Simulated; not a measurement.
**Is Al-Au stack of (111) layers a stable metal?**

Question: is the lattice of Al-Au stack of (111) layers stable, and if so, what are its coupling constant and resistivity?

Program: an electronic-structure code. Level of theory: DFT PBEsol, scalar-relativistic, plane waves, PAW; PAW set soft_1. Results are calculated unless marked as measured.

### Step 1. Starting point

The cell holds 2 atoms: 1 Al and 1 Au. Its edges and angles: a = 2.885 Å, b = 2.885 Å, c = 13.356 Å, α = 90.0°, β = 90.0°, γ = 120.0°. Vacuum lies along c.

### Step 2. Quick single point

One cheap point first: pressure, gap and cost.

The input, input.yaml:

```yaml
crystal:
  lattice:
    - [2.885, 0.0, 0.0]
    - [-1.4425, 2.49848, 0.0]
    - [0.0, 0.0, 13.35559]
  atoms:
    - { symbol: Al, position: [0.0, 0.0, 0.41181261] }
    - { symbol: Au, position: [0.33333333, 0.66666667, 0.58818739] }
  periodic: [true, true, false]
kpoints:
  mp_grid: { grid: [9, 9, 1] }
hamiltonian:
  xc: pbesol
  pseudopotentials: { kind: paw, paw: { folder: soft_1 }, xc_functional: pbe }
scf:
  occupations: { method: gaussian, width: 0.1 }
output:
  forces: true
  stress: true
  eigenvalues: true
```

Run with:

```
> dft run input.yaml --threads 4 --pin off --max-ram 12288MiB --backend cpu --events-out ev --progress --plain --runs-dir out
```

Numbers of over 12 decimals in the logs are rounded to 6 here.

Output:

```text
[the first part of the log is left out]
Entropy (-TS):   -0.009036 eV (-4.518 meV/atom)
Fermi energy:    -4.522459 eV
--- Per-component energies (eV) ---
  E_band       = -707.875725
  E_kinetic    = 596.820886
  E_local      = -39308.886611  (includes V_loc(G=0)·N_el)
  E_nonlocal   = 110.684199
  E_hartree    = 19291.173370
  E_xc         = -249.170561
  E_vxc        = -287.298262  (∫ρ·V_xc dr)
  E_paw        = -10046.708288  (= ΣΔE_a)
  E_vpaw       = -401.532221  (= ΣTr[D̂ρ^β])
  E_aug_tail   = 0.001623  (compensation charges beyond the density's cutoff)
  E_ewald      = 16072.979867
  E_core_change = 0.328666  (= ΣΔE_core)
  E_smearing   = -0.009036  (= −TS)
  E_closure    = 0.000000  (closes the sum)
  Σ components = -13532.785885   (vs F -13532.785885, Δ=0.00e0)
--- Forces (eV/Å), atoms counted from 1 ---
  atom   1  Al     0.00000000    -0.00000000     0.61858881
  atom   2  Au    -0.00000000     0.00000000    -0.61854902
  max |Σ_I F_I| component: 3.98e-5 eV/Å
--- 2D stress c σ (N/m, compression-positive) ---
       -5.513970      -0.000000       0.000000
       -0.000000      -5.513970      -0.000000
        0.000000       0.000000       0.000000
  P = ½ c Tr σ = -5.5140 N/m
--- Band table (eV; the first three rows and the last of 12) ---
  k-point 0: bands = ["-110.0494", "-61.3721", "-61.2602", "-61.2602", "-13.8745", "-11.5078", "-8.7840", "-8.7840", "-8.5268", "-7.3357", "-7.3357", "-5.5127", "-1.5734 (-1.5737°)", "-0.2432", "0.3970"]
  k-point 1: bands = ["-110.0485", "-61.3698", "-61.2800", "-61.2652", "-13.5661", "-11.1661", "-8.9311", "-8.5416", "-8.3814", "-7.7839", "-7.3932", "-4.9588", "-1.2414 (-1.2418°)", "0.0461", "0.6933"]
  k-point 2: bands = ["-110.0461", "-61.3640", "-61.3299", "-61.2779", "-12.7053", "-10.4181", "-9.0142", "-8.4693", "-7.9464", "-7.8828", "-7.5319", "-3.8448", "-0.3479 (-0.3483°)", "0.7589", "1.0893"]
  k-point 11: bands = ["-110.0405", "-61.3789", "-61.3786", "-61.3500", "-9.5669", "-9.2865", "-8.7151", "-8.7040", "-8.5046", "-5.0934", "-4.9062", "-4.0634", "-1.2480", "-0.3832", "0.6628"]
  ° read free of the cell's end (the report's vacuum.weakly_bound_levels)
```

Wall time 1.7 s (4 threads of Arm Neoverse V2, shared host); peak memory 0.41 GiB; 4.6 s of CPU time.

Numbers from this step:

- metallic on mesh: yes
- gap on the k-mesh: 0 eV

### Step 3. Rough relaxation

Large forces or a large pressure at the start call for a first relaxation with loose thresholds.

input.yaml: that of step 2 with these lines changed.

```diff
@@ -20 +20,6 @@
   eigenvalues: true
+relax:
+  adjacent_minimum: "off"
+  f_tol: 0.05
+  max_steps: 80
+  cell: { stress_2d_tol: 0.02 }
```

Output:

```text
Warning: crystal.periodic: the lattice vector that does not repeat stood 0.000° off the slab's normal, 13.356 Å along it as the deck builds it. The run solves the slab on a vector along the normal, 28.511 Å long, with every atom where it was (on the deck's vector they left 11.00 Å outside them, and the widest stretch free of ions among them is 2.36 Å). A fractional position that the run reports is one of the run's ce [...]
[...]
crystal.periodic: the lattice vector that does not repeat stood 0.000° off the slab's normal, 13.356 Å along it as the deck builds it. The run solves the slab on a vector along the normal, 28.511 Å long, with every atom where it was (on the deck's vector they left 11.00 Å outside them, and the widest stretch free of ions among them is 2.36 Å). A fractional position that the run reports is one of the run's cell, which [...]
[...]
Crystal: 2 atoms, lattice volume = 205.512 Å³
Basis set: ecut = 420 eV, 4019 PW (Γ), exchange–correlation on 40×40×384 points (8 copies of the dense FFT grid, shifted against one another)
Bands: 15, of which v1, the nominal top of the filled ones, is band 11 counted from 1 (10 counted from 0)
Symmetry: 6 space group operations
[...]
k-points: 12 of 81 (time reversal used)
[...]
SCF iter   1: F=—  HF=-13533.512351 eV  |F-HF|=—  |Δ(HF+E_count)|=         —  Δρ=3.23e-2  dr2=6.05e0  ethr=3.10e-3  ⟨swp⟩=12.9  Hψ=1772  notcnv=0
[...]
SCF iter  10: F=-13532.785885 eV  HF=-13532.785885 eV  |F-HF|=7.67e-9  |Δ(HF+E_count)|=   4.56e-8  Δρ=4.73e-7  dr2=5.97e-10  ethr=5.94e-11  ⟨swp⟩=5.4  Hψ=823  notcnv=0
SCF 1 converged in 10 iterations: F = -13532.785885 eV  dr2 = 5.97e-10
[...]
relax step   1: F+E_penalty+E_count = -13532.78588458 eV  Δ(F+E_penalty+E_count) = +0.000e0 eV  max|allowed force component| = 6.186e-1 eV/Å  Δτ_max = 0.0000 Å  P = -5.514 N/m  Ω = 205.512 Å³  fix = [c, alpha, beta]  reactions: c +0.000 N/m  (10 SCF iters, dr2 threshold 1.00e-7 eV, accepted)
Crystal: 2 atoms, lattice volume = 189.824 Å³
Basis set: ecut = 420 eV, 3719 PW (Γ), exchange–correlation on 40×40×384 points (8 copies of the dense FFT grid, shifted against one another)
[...]
SCF iter   1: F=—  HF=-13532.910115 eV  |F-HF|=—  |Δ(HF+E_count)|=         —  Δρ=9.95e-3  dr2=7.32e-1  ethr=3.10e-3  ⟨swp⟩=12.2  Hψ=1642  notcnv=0
[...]
SCF iter  10: F=-13532.817044 eV  HF=-13532.817044 eV  |F-HF|=4.76e-9  |Δ(HF+E_count)|=   5.52e-8  Δρ=2.90e-7  dr2=1.83e-10  ethr=1.45e-11  ⟨swp⟩=5.5  Hψ=896  notcnv=0
SCF 2 converged in 10 iterations: F = -13532.817044 eV  dr2 = 1.83e-10
relax step   2: F+E_penalty+E_count = -13532.81704391 eV  Δ(F+E_penalty+E_count) = -3.116e-2 eV  max|allowed force component| = 1.034e0 eV/Å  Δτ_max = 0.1546 Å  P = +4.400 N/m  Ω = 189.824 Å³  energy of the carried Pulay correction = +6.055e-4 eV  fix = [c, alpha, beta]  reactions: c +0.000 N/m  (10 SCF iters, dr2 threshold 2.00e-7 eV, accepted)
Crystal: 2 atoms, lattice volume = 195.686 Å³
Basis set: ecut = 420 eV, 3899 PW (Γ), exchange–correlation on 40×40×384 points (8 copies of the dense FFT grid, shifted against one another)
iter 1 solved again at ethr=9.95e-4 eV; its pass at ethr=3.10e-3 eV (dr2=2.19e-1 eV) is discarded
[...]
SCF iter  10: F=-13532.906736 eV  HF=-13532.906736 eV  |F-HF|=3.35e-9  |Δ(HF+E_count)|=   3.06e-8  Δρ=6.28e-7  dr2=1.32e-9  ethr=2.31e-11  ⟨swp⟩=4.3  Hψ=842  notcnv=0
SCF 3 converged in 10 iterations: F = -13532.906736 eV  dr2 = 1.32e-9
relax step   3: F+E_penalty+E_count = -13532.90673624 eV  Δ(F+E_penalty+E_count) = -8.969e-2 eV  max|allowed force component| = 1.829e-1 eV/Å  Δτ_max = 0.1024 Å  P = -1.297 N/m  Ω = 195.686 Å³  energy of the carried Pulay correction = +3.736e-4 eV  fix = [c, alpha, beta]  reactions: c -0.000 N/m  (10 SCF iters, dr2 threshold 2.00e-7 eV, accepted)
[...]
relax step   4: F+E_penalty+E_count = -13532.91288919 eV  Δ(F+E_penalty+E_count) = -6.153e-3 eV  max|allowed force component| = 4.559e-2 eV/Å  Δτ_max = 0.0137 Å  P = -0.263 N/m  Ω = 193.988 Å³  energy of the carried Pulay correction = +4.401e-4 eV  fix = [c, alpha, beta]  reactions: c -0.000 N/m  (7 SCF iters, dr2 threshold 2.00e-7 eV, accepted)
[...]
relax step   5: F+E_penalty+E_count = -13532.91321949 eV  Δ(F+E_penalty+E_count) = -3.303e-4 eV  max|allowed force component| = 1.330e-3 eV/Å  Δτ_max = 0.0045 Å  P = +0.002 N/m  Ω = 193.625 Å³  energy of the carried Pulay correction = +4.544e-4 eV  fix = [c, alpha, beta]  reactions: c +0.000 N/m  (6 SCF iters, dr2 threshold 1.14e-7 eV, accepted)
[...]
SCF iter   9: F=-13532.912787 eV  HF=-13532.912787 eV  |F-HF|=2.55e-11  |Δ(HF+E_count)|=  1.75e-10  Δρ=6.25e-9  dr2=1.30e-13  ethr=1.00e-12  ⟨swp⟩=13.8  Hψ=1368  notcnv=0
SCF 6 converged in 9 iterations: F = -13532.912787 eV  dr2 = 1.30e-13
relax step   6: F+E_penalty+E_count = -13532.91278655 eV  Δ(F+E_penalty+E_count) = +4.329e-4 eV  max|allowed force component| = 1.327e-3 eV/Å  Δτ_max = 0.0000 Å  P = -0.000 N/m  Ω = 193.625 Å³  fix = [c, alpha, beta]  reactions: c -0.000 N/m  stress off target by 2.09e-4 N/m on what of the cell is left free  SCF on the basis re-selected at this cell (its energy is not comparable with the rows above)  (9 SCF iters)
basis re-selected at this cell: Δ(F+E_penalty+E_count) = +4.329e-4 eV, ΔP = -0.002 N/m vs the last step (what re-selecting the basis moved, of the pressure what is left beyond the Pulay correction that the steps carried, after the strain that the cell walked since its last selection, with what the two solves' SCF thresholds leave and, on support functions, any second-order correction that the steps lacked; it is no m [...]
SCF converged after 9 iterations
Free energy (F): -13532.912787 eV
[...]
Internal energy: -13532.902694 eV  (E = F + TS)
E sigma→0 (E₀):  -13532.907740 eV
Entropy (-TS):   -0.010092 eV (-5.046 meV/atom)
Fermi energy:    -4.360988 eV
[...]
--- Forces (eV/Å), atoms counted from 1 ---
  atom   1  Al    -0.00000000    -0.00000000     0.00132751
  atom   2  Au     0.00000000     0.00000000    -0.00132742
  max |Σ_I F_I| component: 8.89e-8 eV/Å
--- 2D stress c σ (N/m, compression-positive) ---
       -0.000209      -0.000000      -0.000000
       -0.000000      -0.000209       0.000000
       -0.000000       0.000000      -0.000000
  P = ½ c Tr σ = -0.0002 N/m
--- Band table (eV; the first three rows and the last of 12) ---
  k-point 0: bands = [... 7 lower, -9.2261, -8.7639, -7.5499, -7.5499, -5.6905, -1.4759 (-1.4763°), -0.1571, 0.3469]
  k-point 1: bands = [... 7 lower, -8.9471, -8.5976, -8.0914, -7.6190, -5.0379, -1.1329 (-1.1333°), 0.1467, 0.6698]
  k-point 2: bands = [... 7 lower, -8.8850, -8.1872, -8.0857, -7.7834, -3.7995, -0.2019 (-0.2022°), 0.9809, 1.4184]
  k-point 11: bands = [... 7 lower, -9.1455, -8.9690, -5.0561, -4.8456, -3.5041, -0.8962, 0.0285, 0.9299]
  ° read free of the cell's end (the report's vacuum.weakly_bound_levels)
--- Relaxed structure (5 steps of the walk, 5 accepted, 1 SCFs on fresh bases) ---
  F+E_penalty+E_count = -13532.91278655 eV   max|allowed force component| = 1.327e-3 eV/Å   (the final SCF, on the basis selected at the relaxed cell)
  cell:  # Å, volume = 193.6250 Å³
    - [2.800321, -6.2673591685221106e-18, 0]
    - [-1.400161, 2.425149, 0]
    - [0, 0, 28.511178]
  atoms:
    - { symbol: Al, position: [-5.08852218241229e-17, -2.312964641528915e-17, 0.195372] }
    - { symbol: Au, position: [0.333333, 0.666667, 0.273062] }
```

Elapsed: 8.7 s, on 4 threads; peak memory 0.44 GiB; 31 s of CPU time.

Step by step:

```tsv
step	energy less that of the first step (eV)	largest force component (eV/Å)	volume (Å³)
1	0.0000	0.6186	205.51
2	-0.0312	1.0337	189.82
3	-0.1209	0.1829	195.69
4	-0.1270	0.0456	193.99
5	-0.1273	0.0013	193.62
6*	-0.1269	0.0013	193.62
```

Relaxation steps marked * repeat the geometry before them on a plane-wave basis chosen anew for their cell, so energy and pressure can jump there.

Forces are held to the 6 operations that the run works with; a distortion that breaks them can't arise in this run.

```tsv
cell as run	before	after	change
a (Å)	2.885	2.800	-2.9 %
b (Å)	2.885	2.800	-2.9 %
```

The atoms that moved most (Å, along periodic axes as changes of fractional coordinates times the final cell, across vacuum about the mean position):

```tsv
atom	dx	dy	dz	length
Al1	0.000	0.000	0.070	0.070
Au2	0.000	0.000	-0.070	0.070
```

The relaxed structure:

```xyz
2
Lattice="2.8003 0.0000 0.0000 -1.4002 2.4251 0.0000 0.0000 0.0000 28.5112" Properties=species:S:1:pos:R:3
Al    0.0000    0.0000    5.5703
Au    0.0000    1.6168    7.7853
```

The relaxation ends with a largest force component of 0.0013 eV/Å.

### Step 4. Relaxing cell and atoms

The structure is brought to rest under this functional.

input.yaml, the sections that differ from step 3:

```yaml
crystal:
  lattice:
    - [2.8003210713, 0.0, 0.0]
    - [-1.4001605357, 2.4251491865, 0.0]
    - [0.0, 0.0, 28.511178496]
  atoms:
    - { symbol: Al, position: [0.0, 0.0, 0.1953715927] }
    - { symbol: Au, position: [0.3333333333, 0.6666666667, 0.2730618676] }
  periodic: [true, true, false]
kpoints:
  mp_grid: { grid: [12, 12, 1] }
relax:
  adjacent_minimum: "off"
  f_tol: 0.005
  max_steps: 80
  cell: { stress_2d_tol: 0.02 }
# hamiltonian, scf, output: as in step 3
```

Output:

```text
[the first part of the log is left out]
  E_vxc        = -289.441995  (∫ρ·V_xc dr)
  E_paw        = -10046.675960  (= ΣΔE_a)
  E_vpaw       = -401.242585  (= ΣTr[D̂ρ^β])
  E_aug_tail   = 0.001572  (compensation charges beyond the density's cutoff)
  E_ewald      = 17650.995713
  E_core_change = 0.328666  (= ΣΔE_core)
  E_smearing   = -0.002986  (= −TS)
  E_closure    = -0.000000  (closes the sum)
  Σ components = -13532.940220   (vs F -13532.940220, Δ=0.00e0)
--- Forces (eV/Å), atoms counted from 1 ---
[...]
0.000000       0.000000      -0.000000
  P = ½ c Tr σ = -0.0009 N/m
--- Band table (eV; the first three rows and the last of 19) ---
[...]
° read free of the cell's end (the report's vacuum.weakly_bound_levels)
--- Relaxed structure (5 steps of the walk, 5 accepted, 1 SCFs on fresh bases) ---
[...]
cell:  # Å, volume = 189.3873 Å³
    - [2.769507, 2.8549855684717785e-11, 0]
    - [-1.384754, 2.398464, 0]
    - [0, 0, 28.511178496]
  atoms:
    - { symbol: Al, position: [0, -2.775557561562892e-17, 0.193815] }
    - { symbol: Au, position: [0.333333, 0.666667, 0.274618] }
```

Run time: 11 s. Hardware: 4 threads; peak memory 0.45 GiB.

The steps of the relaxation:

```tsv
step	energy less that of the first step (eV)	largest force component (eV/Å)	volume (Å³)
1	0.0000	0.2087	193.62
2	-0.0138	0.0549	190.28
3	-0.0147	0.0013	189.30
4	-0.0147	0.0020	189.43
5	-0.0147	0.0000	189.39
6	-0.0145	0.0001	189.39
```

The log counts 1 steps on a newly chosen plane-wave basis, not all of them marked here; energy and pressure can jump at such steps.

```tsv
cell as run	before	after	change
a (Å)	2.800	2.770	-1.1 %
b (Å)	2.800	2.770	-1.1 %
```

The atoms that moved most (Å, along periodic axes as changes of fractional coordinates times the final cell, across vacuum about the mean position):

```tsv
atom	dx	dy	dz	length
Al1	0.000	0.000	-0.044	0.044
Au2	0.000	0.000	0.044	0.044
```

The relaxed structure:

```xyz
2
Lattice="2.7695 0.0000 0.0000 -1.3848 2.3985 0.0000 0.0000 0.0000 28.5112" Properties=species:S:1:pos:R:3
Al    0.0000    0.0000    5.5259
Au    0.0000    1.5990    7.8297
```

The relaxation ends with a largest force component of 5.6e-5 eV/Å.

### Step 5. Relaxing tightly for phonons

No force is left; the cell is relaxed once more with another smearing and tight thresholds.

input.yaml, the sections that differ from step 4:

```yaml
crystal:
  lattice:
    - [2.7695074178, 0.0, 0.0]
    - [-1.3847537089, 2.3984637797, 0.0]
    - [0.0, 0.0, 28.511178496]
  atoms:
    - { symbol: Al, position: [0.0, 0.0, 0.1938149727] }
    - { symbol: Au, position: [0.3333333333, 0.6666666667, 0.2746184876] }
  periodic: [true, true, false]
scf:
  occupations: { method: methfessel_paxton, width: 0.2 }
relax:
  adjacent_minimum: "off"
  f_tol: 0.001
  max_steps: 60
  cell: { stress_2d_tol: 0.002 }
# kpoints, hamiltonian, output: as in step 4
```

Output:

```text
[the first part of the log is left out]
  E_vxc        = -289.438809  (∫ρ·V_xc dr)
  E_paw        = -10046.676341  (= ΣΔE_a)
  E_vpaw       = -401.243604  (= ΣTr[D̂ρ^β])
  E_aug_tail   = 0.001573  (compensation charges beyond the density's cutoff)
  E_ewald      = 17654.889662
  E_core_change = 0.328666  (= ΣΔE_core)
  E_smearing   = 0.001019  (= −TS)
  E_closure    = -0.000000  (closes the sum)
  Σ components = -13532.938046   (vs F -13532.938046, Δ=0.00e0)
[...]
--- 2D stress c σ (N/m, compression-positive) ---
        0.000013       0.000000       0.000000
       -0.000000       0.000013       0.000000
        0.000000       0.000000       0.000000
  P = ½ c Tr σ = 0.0000 N/m
--- Band table (eV; the first three rows and the last of 19) ---
[...]
° read free of the cell's end (the report's vacuum.weakly_bound_levels)
--- Relaxed structure (4 steps of the walk, 4 accepted, 1 SCFs on fresh bases) ---
[...]
cell:  # Å, volume = 189.3371 Å³
    - [2.769140, 0.0, 0]
    - [-1.384570, 2.398146, 0]
    - [0, 0, 28.511178496]
  atoms:
    - { symbol: Al, position: [0, -2.77555756156289e-17, 0.193785] }
    - { symbol: Au, position: [0.333333, 0.666667, 0.274649] }
```

Run time: 9.3 s. Hardware: 4 threads; peak memory 0.46 GiB.

Little changed from the start: no atom moved by 0.005 Å and no cell edge by 0.1 %.

(Part 1 of 2 ends here.)

[Logs are printed without paths, hosts, clocks, repeated set-up lines and the standing remarks that a program may print on its own settings, such as how far it seeks lower states.]

[Hosts, paths, dates, database ids (printed as entryN), source tags and the programs' standing remarks are cut or masked in the printed files.]
